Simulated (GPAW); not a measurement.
# Collinear magnetic orders of 1 ML Co on Ir(001), 3 substrate layers with GPAW, part 2 of 2

Wanted: the moments of 1 ML Co on Ir(001), 3 substrate layers and the energy of each order that was tried.

GPAW 26.7.0; PBE; plane waves with GPAW's PAW setups, scalar-relativistic.

So far, largest spin moment in the augmentation sphere (μB): step 2 (order 1, typed as ferro +) 1.89.

## (3) Run 2 (antiferro q=(1/2,1/2,0) +-)

An opposed order shows whether the pairs that it reverses prefer unlike signs.

This order needs a doubled cell of 8 atoms. Its mesh is chosen so that both cells sample the same points.

The input, order2.py:

```python
import json
import numpy as np
from ase import Atoms
from ase.parallel import paropen, parprint
from gpaw import GPAW

atoms = Atoms(['Ir', 'Ir', 'Ir', 'Ir', 'Ir', 'Ir', 'Co', 'Co'],
    cell=[[5.418136, 0.0, 0.0],
         [2.709068, 2.709068, 0.0],
         [0.0, 0.0, 19.595874]],
    scaled_positions=[[0.0, 0.0, 0.357218],
         [0.5, 0.0, 0.357218],
         [0.0, 0.5, 0.454973],
         [0.5, 0.5, 0.454973],
         [0.0, 0.0, 0.552729],
         [0.5, 0.0, 0.552729],
         [0.0, 0.5, 0.642782],
         [0.5, 0.5, 0.642782]],
    pbc=True,
    magmoms=[0.0, 0.0, 0.0, 0.0, 0.0, 0.0, 2.0, -2.0])
atoms.calc = GPAW(mode={'name': 'pw', 'ecut': 500},
    xc='PBE',
    kpts={'size': (6, 12, 1), 'gamma': True},
    occupations={'name': 'fermi-dirac', 'width': 0.05},
    convergence={'density': 1e-05, 'energy': 1e-05},
    maxiter=250,
    symmetry={'tolerance': 1e-4},
    txt='order2.txt')
e = atoms.get_potential_energy(force_consistent=True)
res = {'free_energy': e, 'energy_sigma0': atoms.get_potential_energy(), 'fermi_energy': atoms.calc.get_fermi_level()}
res['moments'] = atoms.get_magnetic_moments().tolist()
res['total'] = atoms.get_magnetic_moment()
parprint('site moments (muB):', np.round(res['moments'], 3))
parprint(f"total moment: {res['total']:.3f} muB")
parprint(f'free energy: {e:.6f} eV')
atoms.calc.write('order2.gpw')
with paropen('results.json', 'w') as f:
    json.dump(res, f)
```

Run with:

```
OMP_NUM_THREADS=1 mpirun -n 4 gpaw python order2.py > order2.log
```

Numbers of over 12 decimals in the logs are rounded to 6 here.

The log of the run:

```text
site moments (muB): [-0.     0.    -0.06   0.06  -0.     0.     1.614 -1.614]
total moment: -0.000 muB
free energy: -67.211711 eV

--- order2.txt ---
Input parameters:
  mode=PW(ecut=500),
  convergence={'density': 1e-05, 'energy': 1e-05},
  kpts=MonkhorstPack(size=(6, 12, 1), gamma=True),
  maxiter=250,
  occupations=Occupations(name='fermi-dirac', width=0.05),
  symmetry=Symmetry(tolerance=0.0001),
  xc=XC(name='PBE')

Diagonalizing LCAO Hamiltonian
Converting LCAO to pw mode

           Co     Co

       Ir     Ir
           Ir     Ir

       Ir     Ir

Atoms  # Å, Bohr magnetons
|   | symbol |        x |        y |         z |    initial magnetic moments |
|---|--------|----------|----------|-----------|-----------------------------|
| 0 |     Ir | 0.000000 | 0.000000 |  6.999999 | ( 0.0000,  0.0000,  0.0000) |
| 1 |     Ir | 2.709068 | 0.000000 |  6.999999 | ( 0.0000,  0.0000,  0.0000) |
| 2 |     Ir | 1.354534 | 1.354534 |  8.915594 | ( 0.0000,  0.0000,  0.0000) |
| 3 |     Ir | 4.063602 | 1.354534 |  8.915594 | ( 0.0000,  0.0000,  0.0000) |
| 4 |     Ir | 0.000000 | 0.000000 | 10.831208 | ( 0.0000,  0.0000,  0.0000) |
| 5 |     Ir | 2.709068 | 0.000000 | 10.831208 | ( 0.0000,  0.0000,  0.0000) |
| 6 |     Co | 1.354534 | 1.354534 | 12.595875 | ( 0.0000,  0.0000,  2.0000) |
| 7 |     Co | 4.063602 | 1.354534 | 12.595875 | ( 0.0000,  0.0000, -2.0000) |

Unit cell  # Å
| periodic |        x |        y |         z |   lengths |    angles |
|----------|----------|----------|-----------|-----------|-----------|
|      yes | 5.418136 | 0.000000 |  0.000000 |  5.418136 | 90.000000 |
|      yes | 2.709068 | 2.709068 |  0.000000 |  3.831201 | 90.000000 |
|      yes | 0.000000 | 0.000000 | 19.595874 | 19.595874 | 45.000000 |

Number of symmetries: 2

BZ-sampling:
  Number of BZ points: 72
  Number of IBZ points: 38

  Monkhorst-Pack size: [6, 12, 1]
  Monkhorst-Pack shift: [0.083333, 0.041667, 0.0]

Plane wave coefficients: 7336
Cutoff: 500.0 eV

Spin-components: 2 (collinear spins)
Bands:           69
Projectors:      48
Spin-degeneracy: 1
Datatype:        complex128

Parallelization:
  kpt:    4
  domain: 1
  band:   1

Density:
  Valence electrons: 108.0
  Components: 2
  Grid points: [ 28  20 105]
  Charge: 0.0  # |e|

Potential:
  Grid points: [ 28  20 105]

[... setups left out ...]
Reference energy: -2982714.515825  # eV

eigensolver:
  PPCG
  Converge bands: occupied
  niter=2

density mixing:
  MSR1-Mixer
  Pratt-step length: 0.05
  Maximum mixing coefficient: 0.75
  Old densities: 10
  SVD Regularization: 0.005
  Good broyden scale: 1.0
  Trust region scale: 1.0
  Backstep threshold: 4.0
  History deletion threshold: 6.0
  Fourier metric: weight=20.0, sigma=0.015

occupation numbers:
  Fermi-Dirac:
    width: 0.0500  # eV

poisson solver:
  ecut: 4000.0  # eV

xc functional:
  name: PBE with 2 nearest neighbor stencil

convergence criteria:
- Maximum integral of absolute [dens]ity change: 1e-05 electrons / valence electron
- Maximum [total energy] change in last 3 cyles: 1e-05 eV / valence electron
- Maximum integral of absolute [eigenst]ate change: 4e-08 eV^2 / valence electron
maximum number of iterations: 250

SCF iterations
|iter     |      energy | eigst |  dens |  magmom |
|---------|-------------|-------|-------|---------|
|iter:   1|       0s |  -72.376966 | +0.30 |       |  +0.0000|
|iter:   2|      11s | -100.450080 | -0.47 | -0.90 |  -0.0000|
|iter:   3|      21s |  -68.923808 | -0.90 | -0.70 |  +0.0000|
|iter:   4|      32s |  -68.184194 | -2.03 | -1.21 |  -0.0000|
|iter:   5|      43s |  -68.358590 | -1.58 | -1.20 |  -0.0000|
|iter:   6|      54s |  -67.720588 | -2.05 | -1.18 |  -0.0000|
|iter:   7|      65s |  -68.238334 | -1.58 | -1.28 |  -0.0000|
|iter:   8|      76s |  -67.078453 | -2.19 | -1.17 |  -0.0000|
|iter:   9|      87s |  -67.076997 | -2.77 | -1.62 |  -0.0000|
|iter:  10|      97s |  -67.043152 | -2.45 | -1.64 |  -0.0000|
[... 16 iterations left out ...]
|iter:  27|     282s |  -67.153155 | -4.77 | -2.91 |  +0.0000|
|iter:  28|     293s |  -67.153282c| -5.59 | -3.26 |  +0.0000|
|iter:  29|     304s |  -67.153317c| -6.51 | -3.83 |  +0.0000|
|iter:  30|     317s |  -67.153356c| -6.69 | -4.07 |  +0.0000|
|iter:  31|     328s |  -67.153399c| -6.77 | -4.06 |  +0.0000|
|iter:  32|     339s |  -67.153369c| -6.78 | -4.07 |  -0.0001|
|iter:  33|     350s |  -67.153410c| -6.78 | -3.78 |  +0.0000|
|iter:  34|     356s |  -67.153409c| -7.58c| -4.58 |  +0.0000|
|iter:  35|     361s |  -67.153413c| -7.76c| -4.80 |  +0.0000|
|iter:  36|     367s |  -67.153417c| -8.04c| -5.12c|  -0.0000|

Converged in 36 steps
Energy contributions relative to reference atoms: (reference = -2982714.515825)

Energy contributions:
  Kinetic:          25.360230
  Coulomb:         -22.897047
  Zero:             -1.190849
  External:          0.000000
  Xc:              -68.367458
  Entropy:          -0.116586
  Spinorbit:         0.000000
  ----------------------------
  Free energy:     -67.211711
  Extrapolated:    -67.153417

dipole moment: (-112.748735, -39.266641, 0.153319)  # |e|*Ang

Total magnetic moment: (0.000000, 0.000000, -0.000005)

Local magnetic moments
|        x |        y |         z |
|----------|----------|-----------|
| 0.000000 | 0.000000 | -0.000001 |  # Ir   0
| 0.000000 | 0.000000 |  0.000002 |  # Ir   1
| 0.000000 | 0.000000 | -0.059906 |  # Ir   2
| 0.000000 | 0.000000 |  0.059906 |  # Ir   3
| 0.000000 | 0.000000 | -0.000010 |  # Ir   4
| 0.000000 | 0.000000 |  0.000011 |  # Ir   5
| 0.000000 | 0.000000 |  1.614173 |  # Co   6
| 0.000000 | 0.000000 | -1.614177 |  # Co   7

Fermi level: 2.093
Eigenvalues  # (at kpt = [0.000, -0.000, 0.000])
| band index |      eig [eV] | occ [0-1] |      eig [eV] | occ [0-1] |
|------------|---------------|-----------|---------------|-----------|
|          0 |       -47.913 |     1.000 |       -47.913 |     1.000 |
|        ... |               |           |               |           |
|         41 |         0.543 |     1.000 |         0.543 |     1.000 |
|         42 |         0.592 |     1.000 |         0.592 |     1.000 |
|         43 |         1.130 |     1.000 |         1.130 |     1.000 |
|         44 |         1.435 |     1.000 |         1.435 |     1.000 |
|         45 |         1.571 |     1.000 |         1.571 |     1.000 |
|         46 |         1.572 |     1.000 |         1.571 |     1.000 |
|         47 |         1.814 |     0.996 |         1.814 |     0.996 |
|         48 |         1.874 |     0.988 |         1.874 |     0.988 |
|         49 |         2.233 |     0.057 |         2.233 |     0.057 |
|         50 |         2.233 |     0.057 |         2.233 |     0.057 |
|         51 |         2.319 |     0.011 |         2.319 |     0.011 |
|         52 |         2.361 |     0.005 |         2.361 |     0.005 |
|         53 |         2.474 |     0.000 |         2.474 |     0.000 |
|         54 |         2.502 |     0.000 |         2.502 |     0.000 |
|         55 |         2.846 |     0.000 |         2.846 |     0.000 |
|         56 |         3.135 |     0.000 |         3.135 |     0.000 |
|        ... |               |           |               |           |
|         68 |         8.716 |     0.000 |         8.716 |     0.000 |

No gap
No difference between direct/indirect transitions
```

The job ended after 6.5 min (4 MPI ranks of Intel Xeon 6975P-C (Granite Rapids), shared host; peak memory 2 GiB).

Spin moment in the augmentation sphere by atom:

```
atom  spin moment in the augmentation sphere (μB)
 Ir1                                         0.00
 Ir2                                         0.00
 Ir3                                        -0.06
 Ir4                                         0.06
 Ir5                                         0.00
 Ir6                                         0.00
 Co7                                         1.61
 Co8                                        -1.61
```

Numbers from this step:

```
magnetization : 0 μB
final state   : antiferromagnetic
```

It lies 129 meV a seeded atom over the first start, and its largest moment is 1.61 μB against 1.89 μB.

## (4) Run 3 (antiferro q=(0,1/2,0) +-)

An opposed order shows whether the pairs that it reverses prefer unlike signs.

The cell is doubled to 8 atoms to hold this order. Its mesh is chosen so that both cells sample the same points.

The input, order3.py:

```python
import json
import numpy as np
from ase import Atoms
from ase.parallel import paropen, parprint
from gpaw import GPAW

atoms = Atoms(['Ir', 'Ir', 'Ir', 'Ir', 'Ir', 'Ir', 'Co', 'Co'],
    cell=[[2.709068, 0.0, 0.0],
         [0.0, 5.418136, 0.0],
         [0.0, 0.0, 19.595874]],
    scaled_positions=[[0.0, 0.0, 0.357218],
         [0.0, 0.5, 0.357218],
         [0.5, 0.25, 0.454973],
         [0.5, 0.75, 0.454973],
         [0.0, 0.0, 0.552729],
         [0.0, 0.5, 0.552729],
         [0.5, 0.25, 0.642782],
         [0.5, 0.75, 0.642782]],
    pbc=True,
    magmoms=[0.0, 0.0, 0.0, 0.0, 0.0, 0.0, 2.0, -2.0])
atoms.calc = GPAW(mode={'name': 'pw', 'ecut': 500},
    xc='PBE',
    kpts={'size': (12, 6, 1), 'gamma': True},
    occupations={'name': 'fermi-dirac', 'width': 0.05},
    convergence={'density': 1e-05, 'energy': 1e-05},
    maxiter=250,
    symmetry={'tolerance': 1e-4},
    txt='order3.txt')
e = atoms.get_potential_energy(force_consistent=True)
res = {'free_energy': e, 'energy_sigma0': atoms.get_potential_energy(), 'fermi_energy': atoms.calc.get_fermi_level()}
res['moments'] = atoms.get_magnetic_moments().tolist()
res['total'] = atoms.get_magnetic_moment()
parprint('site moments (muB):', np.round(res['moments'], 3))
parprint(f"total moment: {res['total']:.3f} muB")
parprint(f'free energy: {e:.6f} eV')
atoms.calc.write('order3.gpw')
with paropen('results.json', 'w') as f:
    json.dump(res, f)
```

Run with:

```
OMP_NUM_THREADS=1 mpirun -n 4 gpaw python order3.py > order3.log
```

The log of the run:

```text
site moments (muB): [ 0.     0.     0.077 -0.077  0.     0.     1.714 -1.714]
total moment: 0.000 muB
free energy: -67.332200 eV

--- order3.txt ---
Input parameters:
  mode=PW(ecut=500),
  convergence={'density': 1e-05, 'energy': 1e-05},
  kpts=MonkhorstPack(size=(12, 6, 1), gamma=True),
  maxiter=250,
  occupations=Occupations(name='fermi-dirac', width=0.05),
  symmetry=Symmetry(tolerance=0.0001),
  xc=XC(name='PBE')
[...]
|         49 |         1.320 |     1.000 |         1.320 |     1.000 |
[...]
|         59 |         3.048 |     0.000 |         3.048 |     0.000 |
|         60 |         3.157 |     0.000 |         3.157 |     0.000 |
|         61 |         3.181 |     0.000 |         3.181 |     0.000 |
|        ... |               |           |               |           |
|         68 |         7.282 |     0.000 |         7.282 |     0.000 |

No gap
No difference between direct/indirect transitions

[key lines of the parts left out:]
Free energy:     -67.332200
Converged in 36 steps
dipole moment: (-39.265542, -39.265547, 0.174289)  # |e|*Ang
Fermi level: 2.134
```

It took 4.5 min on 4 MPI ranks; peak memory 1.7 GiB; 18 min of CPU time.

Spin moment in the augmentation sphere by atom:

| atom | spin moment in the augmentation sphere (μB) |
| --- | --- |
| Ir1 | 0.00 |
| Ir2 | 0.00 |
| Ir3 | 0.08 |
| Ir4 | -0.08 |
| Ir5 | 0.00 |
| Ir6 | 0.00 |
| Co7 | 1.71 |
| Co8 | -1.71 |

This step gave:

* magnetization: 0 μB
* final state: antiferromagnetic

It lies 68.8 meV a seeded atom over the first start, and its largest moment is 1.71 μB against 1.89 μB.

## (5) Run 4 (no spin polarisation)

A run without seeds gives the energy of the state without moments.

The input, nospin.py:

```python
import json
import numpy as np
from ase import Atoms
from ase.parallel import paropen, parprint
from gpaw import GPAW

atoms = Atoms(['Ir', 'Ir', 'Ir', 'Co'],
    cell=[[2.709068, 0.0, 0.0],
         [0.0, 2.709068, 0.0],
         [0.0, 0.0, 19.595874]],
    scaled_positions=[[0.0, 0.0, 0.357218],
         [0.5, 0.5, 0.454973],
         [0.0, 0.0, 0.552729],
         [0.5, 0.5, 0.642782]],
    pbc=True)
atoms.calc = GPAW(mode={'name': 'pw', 'ecut': 500},
    xc='PBE',
    kpts={'size': (12, 12, 1), 'gamma': True},
    occupations={'name': 'fermi-dirac', 'width': 0.05},
    convergence={'density': 1e-05, 'energy': 1e-05},
    maxiter=250,
    symmetry={'tolerance': 1e-4},
    txt='nospin.txt')
e = atoms.get_potential_energy(force_consistent=True)
res = {'free_energy': e, 'energy_sigma0': atoms.get_potential_energy(), 'fermi_energy': atoms.calc.get_fermi_level()}
parprint(f'free energy: {e:.6f} eV')
atoms.calc.write('nospin.gpw')
with paropen('results.json', 'w') as f:
    json.dump(res, f)
```

Run with:

```
OMP_NUM_THREADS=1 mpirun -n 4 gpaw python nospin.py > nospin.log
```

The log of the run:

```text
free energy: -33.469596 eV

--- nospin.txt ---
Input parameters:
  mode=PW(ecut=500),
  convergence={'density': 1e-05, 'energy': 1e-05},
  kpts=MonkhorstPack(size=(12, 12, 1), gamma=True),
  maxiter=250,
  occupations=Occupations(name='fermi-dirac', width=0.05),
  symmetry=Symmetry(tolerance=0.0001),
  xc=XC(name='PBE')

Diagonalizing LCAO Hamiltonian
Converting LCAO to pw mode
   .------.
  /|      |
 * |      |
[...]
|          0 |       -48.012 |     2.000 |
|        ... |               |           |
|         20 |         0.278 |     2.000 |
|         21 |         0.468 |     2.000 |
|         22 |         0.468 |     2.000 |
|         23 |         1.174 |     2.000 |
[...]
|         33 |         3.846 |     0.000 |
|         34 |         6.862 |     0.000 |
|         35 |         7.282 |     0.000 |
|         36 |         8.762 |     0.000 |

No gap
No difference between direct/indirect transitions

[key lines of the parts left out:]
Free energy:     -33.469596
Converged in 26 steps
dipole moment: (-19.643174, -19.643174, 0.055081)  # |e|*Ang
Fermi level: 1.970
```

It took 35 s on 4 MPI ranks; peak memory 0.86 GiB; 2.3 min of CPU time.

This step gave:

```yaml
final_state: non-magnetic (no spin polarisation)
```

It lies 265 meV a seeded atom over the first start.

## (6) Ranking

These are free energies at a smearing of 0.05 eV, so its entropy term is in the differences. They are divided by the number of seeded atoms, so that cells of unlike size compare. Wavevectors q in the names are fractions of the reciprocal vectors of the first run's cell.

Orders:

```csv
start,final state,typed order kept,energy over the lowest (meV a seeded atom),largest site moment (μB),net moment (μB a primitive cell),mesh matched,CPU time (s)
ferro +,ferromagnetic,yes,0,1.895,2.206,yes,188.9
"antiferro q=(1/2,1/2,0) +-",antiferromagnetic,yes,129,1.614,0,yes,1550
"antiferro q=(0,1/2,0) +-",antiferromagnetic,yes,68.8,1.714,0,yes,1081
no spin polarisation,non-magnetic,-,265.3,0,0,yes,137.6
```

## (7) Outcome

```
lowest state found                 : ferromagnetic (typed ferro +)
largest site moment                : 1.89 μB
next state                         : antiferromagnetic, 68.8 meV a seeded atom higher
energy gained by spin polarisation : 265 meV a seeded atom
```

What this shows: The lowest state found is ferromagnetic, reached from the start ferro +, with moments up to 1.89 μB. The next state costs 69 meV a seeded atom. Only 4 starts are shown; other collinear patterns, canted and longer-period orders are not.

[Logs and program files are shortened in this print: banners, set-up blocks, solver, clock and traceback lines can be left out without a mark of their own.]

[Logs are printed without paths, hosts, clocks, repeated set-up lines and the standing remarks that a program may print on its own settings, such as how far it seeks lower states.]

[Hosts, paths, dates, database ids (printed as entryN), source tags and the programs' standing remarks are cut or masked in the printed files.]

[Where a cell is said to come from a database of computed structures, the database is the Materials Project.]
